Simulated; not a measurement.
# Converging the field response of a Na2S (111) film

Which settings does the induced dipole of a Na2S (111) film need, and which can be cut?

Method: plane-wave DFT, PBE, built-in PAW, in the first sound run; inputs show where later runs differ.

## Step 1: Set-up

The cell holds 9 atoms: 6 Na and 3 S. Its edges and angles: a = 4.624 Å, b = 4.624 Å, c = 27.440 Å, α = 90.0°, β = 90.0°, γ = 120.0°. It derives from Na2S (antifluorite Na2S). Vacuum lies along c.

Structure file:

```cif
data_structure
_symmetry_space_group_name_H-M 'P 1'
_symmetry_Int_Tables_number 1
_cell_length_a 4.6245
_cell_length_b 4.6245
_cell_length_c 27.4397
_cell_angle_alpha 90.000
_cell_angle_beta 90.000
_cell_angle_gamma 120.000
_cell_volume 508.20
loop_
_atom_site_label
_atom_site_type_symbol
_atom_site_fract_x
_atom_site_fract_y
_atom_site_fract_z
_atom_site_occupancy
Na1 Na 0.66667 0.33333 0.32799 1
S2 S 0.33333 0.66667 0.36239 1
Na3 Na 0.00000 0.00000 0.39680 1
Na4 Na 0.33333 0.66667 0.46560 1
S5 S 0.00000 0.00000 0.50000 1
Na6 Na 0.66667 0.33333 0.53440 1
Na7 Na 0.00000 0.00000 0.60320 1
S8 S 0.66667 0.33333 0.63761 1
Na9 Na 0.33333 0.66667 0.67201 1
```

## Step 2: Run, setting first choice

The first choice: the default cutoff of 420 eV, a 6×6×1 mesh, 18 Å of vacuum, 0.1 V/Å and a tight threshold. Each later run changes one input against this one; other functionals and files bring their own cutoffs.

File input.yaml:

```yaml
crystal:
  lattice:
    - [4.62447835, 0.0, 0.0]
    - [-2.31223917, 4.00491573, 0.0]
    - [0.0, 0.0, 27.4396769013]
  atoms:
    - { symbol: Na, position: [0.66666667, 0.33333333, 0.3279922002] }
    - { symbol: S, position: [0.33333333, 0.66666667, 0.3623937602] }
    - { symbol: Na, position: [0.0, 0.0, 0.3967953201] }
    - { symbol: Na, position: [0.33333333, 0.66666667, 0.46559844] }
    - { symbol: S, position: [0.0, 0.0, 0.5] }
    - { symbol: Na, position: [0.66666667, 0.33333333, 0.53440156] }
    - { symbol: Na, position: [0.0, 0.0, 0.6032046799] }
    - { symbol: S, position: [0.66666667, 0.33333333, 0.6376062398] }
    - { symbol: Na, position: [0.33333333, 0.66666667, 0.6720077998] }
kpoints:
  mp_grid: { grid: [6, 6, 1] }
hamiltonian:
  xc: pbe
scf:
  occupations: { method: fixed }
  convergence: { dr2_threshold: 1.0e-10 }
efield:
  axis: 3
  dipole_correction: true
  ramp_position: 0.97
  ramp_width: 0.06
  amplitude: 0.1
output:
  write_potential: true
  write_density: true
  volumetric_format: npy
```

Started as:

```console
> dft run input.yaml --threads 2 --pin off --max-ram 3072MiB --backend cpu --events-out ev --progress --plain --runs-dir out
```

Numbers of over 12 decimals in the logs are rounded to 6 here.

The log of the run:

```text
Engine: dft, x86_64-unknown-linux-gnu
Pseudopotentials: kind: paw
Pseudopotential: Na, paw, valence charge 9, recommended cutoff 420 eV (normal), Na.paw
Pseudopotential: S, paw, valence charge 6, recommended cutoff 420 eV (normal), S.paw
Functional definition: PBE
  parameter kappa = 0.804
  parameter beta = 0.066725
  exchange = pbe_x(kappa = kappa, mu = beta*pi^2/3)
  correlation = pbe_c(beta = beta)
Crystal: 9 atoms, lattice volume = 508.201 Å³
Basis set: ecut = 420 eV, 10009 PW (Γ)
Bands: 45, of which v1, the nominal top of the filled ones, is band 36 counted from 1 (35 counted from 0)
Symmetry: 6 space group operations
k-points: 7 of 36 (time reversal used)
Non-local potential: Na, projectors of the file, l = 0: 3, l = 1: 2, l = 2: 1
Non-local potential: S, projectors of the file, l = 0: 2, l = 1: 2, l = 2: 2
PAW form: soft (Blöchl's): semilocal exchange-correlation on the pseudo side does not see the compensation charge
PAW one-centre angular grid: Na, 110 points (default); XC on 64 Gauss nodes
PAW one-centre angular grid: S, 110 points (default); XC on 64 Gauss nodes
Initial density: superposition of atomic densities (neutral atoms: chi_scale 0, normalization atom, screened)
Initial wavefunctions: pseudopotential atomic-orbital guess
Functional: x = pbe(κ = 0.804, μ = 0.219515), c = pbe(β = 0.066725)
SCF iter   1: F=—  HF=-11637.459138 eV  |F-HF|=—  |Δ(HF+E_count)|=         —  Δρ=2.60e-2  dr2=1.09e1  ethr=3.10e-3  p=0.122 e·Å  D=4.33e-2 V/Å  ΔV_dip=-1.19 eV  dr2_dipole=2.17e-3  V_vac-E_F(+/−)=9.73/8.40 eV  ⟨swp⟩=5.4  Hψ=1100  notcnv=0  defer=47
efield: sawtooth ramp at fractional position 0.9700 (set: `efield.ramp_position`, or a place that a band, a saddle search or an elastic batch's reference lends), width 0.0600; the density the first Hamiltonian is built on has a dipole p = 0.122 e·Å; the dipole correction subtracts the counter field D = 4.33e-2 V/Å, which shifts the + side's vacuum level by -1.19 eV against the − side's; the planar-averaged density in the ramp window peaks in size at 2.0e-6 e/Å³
preconditioner: auto → Resta (q_TF=auto, 1.970 Å⁻¹)  ε∞=1.7  [insulator: Δε(μ)=3.851 eV  Ē_g=10.007 eV  n_scr=82 (ndim 8)  ℏωp=8.1 eV  f_vac=0.526  ε∞_Penn≈1.7  vacuum switching on, ρ_ref=7.3e-3 e/Å³]
SCF iter   2: F=—  HF=-11633.881811 eV  |F-HF|=—  |Δ(HF+E_count)|=    3.58e0  Δρ=9.69e-3  dr2=6.28e-1  ethr=3.10e-3  p=0.084 e·Å  D=3.00e-2 V/Å  ΔV_dip=-0.82 eV  dr2_dipole=2.11e-4  V_vac-E_F(+/−)=5.82/4.12 eV  ⟨swp⟩=3.0  Hψ=514  notcnv=0  defer=44  κ⁻¹=1.0e0(r=1)
SCF iter   3: F=—  HF=-11633.817142 eV  |F-HF|=—  |Δ(HF+E_count)|=   6.47e-2  Δρ=5.05e-3  dr2=1.79e-1  ethr=8.73e-4  p=0.096 e·Å  D=3.41e-2 V/Å  ΔV_dip=-0.93 eV  dr2_dipole=3.27e-5  V_vac-E_F(+/−)=5.12/3.53 eV  ⟨swp⟩=2.7  Hψ=313  notcnv=0  defer=48  κ⁻¹=1.5e-2(r=2)
SCF iter   4: F=—  HF=-11633.835185 eV  |F-HF|=—  |Δ(HF+E_count)|=   1.80e-2  Δρ=7.38e-4  dr2=3.50e-3  ethr=2.48e-4  p=0.088 e·Å  D=3.12e-2 V/Å  ΔV_dip=-0.86 eV  dr2_dipole=6.95e-5  V_vac-E_F(+/−)=4.39/2.73 eV  ⟨swp⟩=2.9  Hψ=430  notcnv=0  defer=47  κ⁻¹=4.0e-4(r=3)
SCF iter   5: F=—  HF=-11633.837738 eV  |F-HF|=—  |Δ(HF+E_count)|=   2.55e-3  Δρ=3.89e-4  dr2=7.37e-4  ethr=4.86e-6  p=0.094 e·Å  D=3.35e-2 V/Å  ΔV_dip=-0.92 eV  dr2_dipole=7.25e-6  V_vac-E_F(+/−)=4.42/2.82 eV  ⟨swp⟩=3.0  Hψ=458  notcnv=0  defer=49  κ⁻¹=1.8e-4(r=4)
SCF iter   6: F=—  HF=-11633.839069 eV  |F-HF|=—  |Δ(HF+E_count)|=   1.33e-3  Δρ=1.06e-4  dr2=7.62e-5  ethr=1.02e-6  p=0.093 e·Å  D=3.31e-2 V/Å  ΔV_dip=-0.91 eV  dr2_dipole=1.17e-7  V_vac-E_F(+/−)=4.43/2.82 eV  ⟨swp⟩=2.9  Hψ=420  notcnv=0  defer=48  κ⁻¹=6.2e-6(r=5)
SCF iter   7: F=—  HF=-11633.839197 eV  |F-HF|=—  |Δ(HF+E_count)|=   1.27e-4  Δρ=4.14e-5  dr2=1.20e-5  ethr=1.06e-7  p=0.093 e·Å  D=3.30e-2 V/Å  ΔV_dip=-0.91 eV  dr2_dipole=2.89e-9  V_vac-E_F(+/−)=4.42/2.81 eV  ⟨swp⟩=2.0  Hψ=388  notcnv=0  defer=47  κ⁻¹=7.4e-7(r=6)
SCF iter   8: F=—  HF=-11633.839205 eV  |F-HF|=—  |Δ(HF+E_count)|=   8.51e-6  Δρ=1.24e-5  dr2=1.13e-6  ethr=1.67e-8  p=0.093 e·Å  D=3.29e-2 V/Å  ΔV_dip=-0.90 eV  dr2_dipole=4.85e-8  V_vac-E_F(+/−)=4.43/2.81 eV  ⟨swp⟩=2.0  Hψ=383  notcnv=0  defer=39  κ⁻¹=3.6e-7(r=7)
SCF iter   9: F=—  HF=-11633.839375 eV  |F-HF|=—  |Δ(HF+E_count)|=   1.70e-4  Δρ=6.53e-6  dr2=2.07e-7  ethr=1.57e-9  p=0.093 e·Å  D=3.30e-2 V/Å  ΔV_dip=-0.91 eV  dr2_dipole=5.91e-10  V_vac-E_F(+/−)=4.42/2.81 eV  ⟨swp⟩=2.0  Hψ=378  notcnv=0  defer=34  κ⁻¹=1.9e-8(r=8)
SCF iter  10: F=—  HF=-11633.839375 eV  |F-HF|=—  |Δ(HF+E_count)|=   4.24e-7  Δρ=1.56e-6  dr2=1.04e-8  ethr=2.88e-10  p=0.093 e·Å  D=3.30e-2 V/Å  ΔV_dip=-0.90 eV  dr2_dipole=2.24e-12  V_vac-E_F(+/−)=4.42/2.81 eV  ⟨swp⟩=2.0  Hψ=380  notcnv=0  defer=34  κ⁻¹=1.2e-7(r=8)
SCF iter  11: F=—  HF=-11633.839375 eV  |F-HF|=—  |Δ(HF+E_count)|=   1.05e-8  Δρ=6.39e-7  dr2=1.42e-9  ethr=1.45e-11  p=0.093 e·Å  D=3.30e-2 V/Å  ΔV_dip=-0.90 eV  dr2_dipole=9.71e-13  V_vac-E_F(+/−)=4.42/2.81 eV  ⟨swp⟩=3.0  Hψ=534  notcnv=0  defer=34  κ⁻¹=1.5e-8(r=8)
SCF iter  12: F=—  HF=-11633.839375 eV  |F-HF|=—  |Δ(HF+E_count)|=   2.01e-9  Δρ=1.85e-7  dr2=1.43e-10  ethr=1.97e-12  p=0.093 e·Å  D=3.30e-2 V/Å  ΔV_dip=-0.90 eV  dr2_dipole=1.13e-15  V_vac-E_F(+/−)=4.42/2.81 eV  ⟨swp⟩=3.0  Hψ=537  notcnv=0  defer=34  κ⁻¹=1.0e-7(r=8)
SCF iter  13: F=-11633.839375 eV  HF=-11633.839375 eV  |F-HF|=4.73e-11  |Δ(HF+E_count)|=  4.53e-10  Δρ=4.09e-8  dr2=7.06e-12  ethr=1.00e-12  p=0.093 e·Å  D=3.30e-2 V/Å  ΔV_dip=-0.90 eV  dr2_dipole=1.06e-14  V_vac-E_F(+/−)=4.42/2.81 eV  ⟨swp⟩=15.4  Hψ=1265  notcnv=0
SCF 1 converged in 13 iterations: F = -11633.839375 eV  dr2 = 7.06e-12
  greatest PAW one-centre occupation: 0.999 electrons in one spin orbital (limit 2), on the Na atom at site 3 (counted from 0), in its partial waves of l = 0
WARN: The output density's exchange-correlation potential varies sharply where the density is thin. Do not read a vacuum level from v_tot or v_xc, or from such a field of the output density. On a cell that repeats whose density bears no net charge and no dipole along the vacuum's axis use v_es (v_loc + v_h of the components); under efield.dipole_correction with no amplitude use v_es + v_field, which holds any externa [...]
SCF converged after 13 iterations
Stability not checked: this state was not tested for a lower state beside it, because the mixer in use, unlike msr1, does not test its closes by its own steps (another_mixer; see scf.mixing.algorithm and scf.lower_state_search)
Free energy (F): -11633.839375 eV
Harris-Foulkes:  -11633.839375 eV  (|F-HF|=4.73e-11)
Internal energy: -11633.839375 eV  (E = F + TS)
E sigma→0 (E₀):  -11633.839375 eV
Fermi energy:    -1.260865 eV
Dipole field:    D = 0.032979 V/Å  (p = 0.092623 e·Å, saw-weighted, corrected)
Work function:   not extracted (applied field tilts the vacuum); planar V_es + V_field profile in the machine report
Levels:          The Fermi level and band energies are counted from a zero that moves with the ramp; work functions are not
--- Per-component energies (eV) ---
  E_band       = -1579.178668
  E_kinetic    = 1046.747894
  E_local      = -49535.963480  (includes V_loc(G=0)·N_el)
  E_nonlocal   = 775.801069
  E_hartree    = 23477.106649
  E_xc         = -528.268722
  E_vxc        = -566.742978  (∫ρ·V_xc dr)
  E_paw        = -3379.577702  (= ΣΔE_a)
  E_vpaw       = -253.228227  (= ΣTr[D̂ρ^β])
  E_aug_tail   = -0.000149  (compensation charges beyond the density's cutoff)
  E_efield     = -0.007735  (sawtooth field / dipole correction)
  E_vefield    = -0.006208  (∫n·V_field dr)
  E_ewald      = 16510.322800
  E_smearing   = -0.000000  (= −TS)
  E_closure    = -0.000000  (closes the sum)
  Σ components = -11633.839375   (vs F -11633.839375, Δ=0.00e0)
--- Band table (eV; the first three rows and the last of 7) ---
  k-point 0: bands = [... 32 lower, -1.3682, -1.3682, -1.2609, -1.2609, 0.8603, 1.3216, 1.9300, 2.4241, ... 5 higher]
  k-point 1: bands = [... 32 lower, -1.5655, -1.4323, -1.4203, -1.3095, 1.2747, 1.7208, 2.2754, 2.7145, ... 5 higher]
  k-point 2: bands = [... 32 lower, -1.6952, -1.5525, -1.4503, -1.4064, 2.0216, 2.4958, 2.9871, 3.1418, ... 5 higher]
  k-point 6: bands = [... 32 lower, -2.1412, -1.6514, -1.6388, -1.4705, 3.3521, 3.6153, 3.6731, 3.8647, ... 5 higher]
```

Wall time 17 s (2 threads of Intel Xeon at 2.70GHz, shared host); peak memory 0.67 GiB.

Reading the cycles: dr2 is the Hartree energy of the density residual (eV), the measure of convergence; HF is the Harris–Foulkes estimate of the energy, which meets the free energy F at convergence.

This step gave:

```yaml
gap_on_the_k_mesh: 2.121 eV
dipole_along_the_normal: 0.09262 e·Å
equivalent_conductor_thickness_p_eps_0ae: 9.049 Å
```

Running mean over 3.776 Å of the planar mean, with the applied field; the ramp of the sawtooth is left out. The electron's electrostatic potential energy less the highest filled level by z:

```
z (Å)  electron's electrostatic potential energy less the highest filled level (eV)
  3.5                                                                          3.08
  4.0                                                                          3.13
  4.5                                                                          3.18
  5.0                                                                          3.22
  5.5                                                                          3.26
  6.0                                                                          3.28
  6.5                                                                          3.23
  7.0                                                                          2.89
  7.5                                                                          2.22
  8.0                                                                          1.52
  8.5                                                                         0.816
  9.0                                                                         0.129
  9.5                                                                        -0.321
 10.0                                                                        -0.417
 10.5                                                                        -0.418
 11.0                                                                        -0.394
 11.5                                                                        -0.365
 12.0                                                                        -0.341
 12.5                                                                        -0.320
 13.0                                                                        -0.302
 13.5                                                                        -0.286
 14.0                                                                        -0.272
 14.5                                                                        -0.260
 15.0                                                                        -0.250
 15.5                                                                        -0.244
 16.0                                                                        -0.242
 16.5                                                                        -0.245
 17.0                                                                        -0.242
 17.5                                                                        -0.210
 18.0                                                                       -0.0669
 18.5                                                                         0.466
 19.0                                                                          1.20
 19.5                                                                          1.95
 20.0                                                                          2.72
 20.5                                                                          3.43
 21.0                                                                          3.82
 21.5                                                                          3.94
 22.0                                                                          4.01
 22.5                                                                          4.07
 23.0                                                                          4.12
 23.5                                                                          4.17
 24.0                                                                          4.22
```

The dipole corresponds to a conductor 9.049 Å thick.

## Step 3: Run, box 27.4 Å

Edit input.yaml of step 2 so:

```diff
@@ -28,2 +28,4 @@
   amplitude: 0.1
+basis:
+  ecutwfc: "250 eV"
 output:
```

The log of the run:

```text
Warning: basis.ecutwfc = 250 eV is below the records' recommended 420 eV, and the density's cutoff is lower with it unless basis.ecutrho_ratio is high enough to keep the records' density cutoff: compare with a run at a higher cutoff
[...]
Crystal: 9 atoms, lattice volume = 508.201 Å³
Basis set: ecut = 250 eV, 4493 PW (Γ)
[...]
k-point 0: bands = [... 32 lower, -1.3807, -1.3807, -1.2720, -1.2720, 0.8467, 1.3074, 1.8485, 2.3656, ... 5 higher]
  k-point 1: bands = [... 32 lower, -1.5786, -1.4455, -1.4321, -1.3217, 1.2563, 1.7076, 2.1825, 2.6656, ... 5 higher]
  k-point 2: bands = [... 32 lower, -1.7084, -1.5667, -1.4625, -1.4196, 2.0031, 2.4828, 2.9595, 3.0497, ... 5 higher]
  k-point 6: bands = [... 32 lower, -2.1557, -1.6645, -1.6535, -1.4832, 3.3436, 3.6089, 3.6618, 3.8562, ... 5 higher]
[key lines of the parts left out:]
SCF converged after 12 iterations
Free energy (F): -11631.133447 eV
Fermi energy:    -1.272043 eV
Dipole field:    D = 0.032964 V/Å  (p = 0.092579 e·Å, saw-weighted, corrected)
```

Elapsed: 8.5 s, on 2 threads; peak memory 0.45 GiB.

The dipole corresponds to a conductor 9.045 Å thick, -0.05 % from the first choice, at 0.51 times its CPU time.

## Step 4: Run, box 27.4 Å (run 2)

Edit input.yaml of step 3 so:

```diff
@@ -29,3 +29,3 @@
 basis:
-  ecutwfc: "250 eV"
+  ecutwfc: "330 eV"
 output:
```

The log of the run:

```text
[...]
Crystal: 9 atoms, lattice volume = 508.201 Å³
Basis set: ecut = 330 eV, 6885 PW (Γ)
Bands: 45, of which v1, the nominal top of the filled ones, is band 36 counted from 1 (35 counted from 0)
Symmetry: 6 space group operations
k-points: 7 of 36 (time reversal used)
[...]
k-point 0: bands = [... 32 lower, -1.3685, -1.3685, -1.2610, -1.2610, 0.8609, 1.3222, 1.9260, 2.4210, ... 5 higher]
  k-point 1: bands = [... 32 lower, -1.5657, -1.4326, -1.4205, -1.3097, 1.2753, 1.7215, 2.2704, 2.7120, ... 5 higher]
  k-point 2: bands = [... 32 lower, -1.6955, -1.5528, -1.4506, -1.4067, 2.0222, 2.4966, 2.9872, 3.1360, ... 5 higher]
  k-point 6: bands = [... 32 lower, -2.1414, -1.6516, -1.6392, -1.4708, 3.3525, 3.6162, 3.6750, 3.8652, ... 5 higher]
[key lines of the parts left out:]
SCF converged after 13 iterations
Free energy (F): -11633.776597 eV
Fermi energy:    -1.261028 eV
Dipole field:    D = 0.032978 V/Å  (p = 0.092618 e·Å, saw-weighted, corrected)
```

Wall time 12 s (2 threads); peak memory 0.54 GiB.

The dipole corresponds to a conductor 9.049 Å thick, -0.00 % from the first choice, at 0.70 times its CPU time.

## Step 5: Single point, box 27.4 Å

Edit input.yaml of step 4 so:

```diff
@@ -29,3 +29,3 @@
 basis:
-  ecutwfc: "330 eV"
+  ecutwfc: "600 eV"
 output:
```

The log of the run:

```text
[...]
Crystal: 9 atoms, lattice volume = 508.201 Å³
Basis set: ecut = 600 eV, 16927 PW (Γ)
Bands: 45, of which v1, the nominal top of the filled ones, is band 36 counted from 1 (35 counted from 0)
Symmetry: 6 space group operations
k-points: 7 of 36 (time reversal used)
[...]
k-point 0: bands = [... 32 lower, -1.3683, -1.3683, -1.2607, -1.2607, 0.8609, 1.3222, 1.9275, 2.4224, ... 5 higher]
  k-point 1: bands = [... 32 lower, -1.5654, -1.4324, -1.4203, -1.3094, 1.2754, 1.7215, 2.2722, 2.7131, ... 5 higher]
  k-point 2: bands = [... 32 lower, -1.6951, -1.5524, -1.4503, -1.4063, 2.0224, 2.4966, 2.9867, 3.1380, ... 5 higher]
  k-point 6: bands = [... 32 lower, -2.1410, -1.6512, -1.6391, -1.4703, 3.3519, 3.6152, 3.6750, 3.8644, ... 5 higher]
[key lines of the parts left out:]
SCF converged after 13 iterations
Free energy (F): -11633.843970 eV
Fermi energy:    -1.260703 eV
Dipole field:    D = 0.032977 V/Å  (p = 0.092617 e·Å, saw-weighted, corrected)
```

Elapsed: 31 s, on 2 threads; peak memory 0.96 GiB.

The dipole corresponds to a conductor 9.049 Å thick, -0.01 % from the first choice, at 1.9 times its CPU time.

## Step 6: Run, box 27.4 Å (run 3)

Edit input.yaml of step 5 so:

```diff
@@ -16,3 +16,3 @@
 kpoints:
-  mp_grid: { grid: [6, 6, 1] }
+  mp_grid: { grid: [1, 1, 1] }
 hamiltonian:
@@ -28,4 +28,2 @@
   amplitude: 0.1
-basis:
-  ecutwfc: "600 eV"
 output:
```

The log of the run:

```text
[...]
Crystal: 9 atoms, lattice volume = 508.201 Å³
Basis set: ecut = 420 eV, 10009 PW (Γ)
Bands: 45, of which v1, the nominal top of the filled ones, is band 36 counted from 1 (35 counted from 0)
Symmetry: 6 space group operations
k-points: 1
[...]
Internal energy: -11628.732517 eV  (E = F + TS)
E sigma→0 (E₀):  -11628.732517 eV
Fermi energy:    -1.155940 eV
Dipole field:    D = 0.039958 V/Å  (p = 0.112222 e·Å, saw-weighted, corrected)
Work function:   not extracted (applied field tilts the vacuum); planar V_es + V_field profile in the machine report
[...]
--- Band table (eV) ---
  k-point 0: bands = [... 32 lower, -1.2670, -1.2670, -1.1559, -1.1559, 0.7748, 1.2320, 2.0043, 2.4756, ... 5 higher]
[key lines of the parts left out:]
SCF converged after 13 iterations
Free energy (F): -11628.732517 eV
```

Run time: 4.6 s. Hardware: 2 threads; peak memory 0.44 GiB; 6.8 s of CPU time.

The dipole corresponds to a conductor 10.964 Å thick, +21.16 % from the first choice, at 0.22 times its CPU time.

(Part 1 of 3 ends here.)

[Logs are printed without paths, hosts, clocks, repeated set-up lines and the standing remarks that a program may print on its own settings, such as how far it seeks lower states.]

[Hosts, paths, dates, database ids (printed as entryN), source tags and the programs' standing remarks are cut or masked in the printed files.]

[Maps of the electrostatic potential energy from the program leave out the sawtooth potential of an applied field or a dipole correction, so their vacuum need not be flat; planar profiles and work functions include it.]
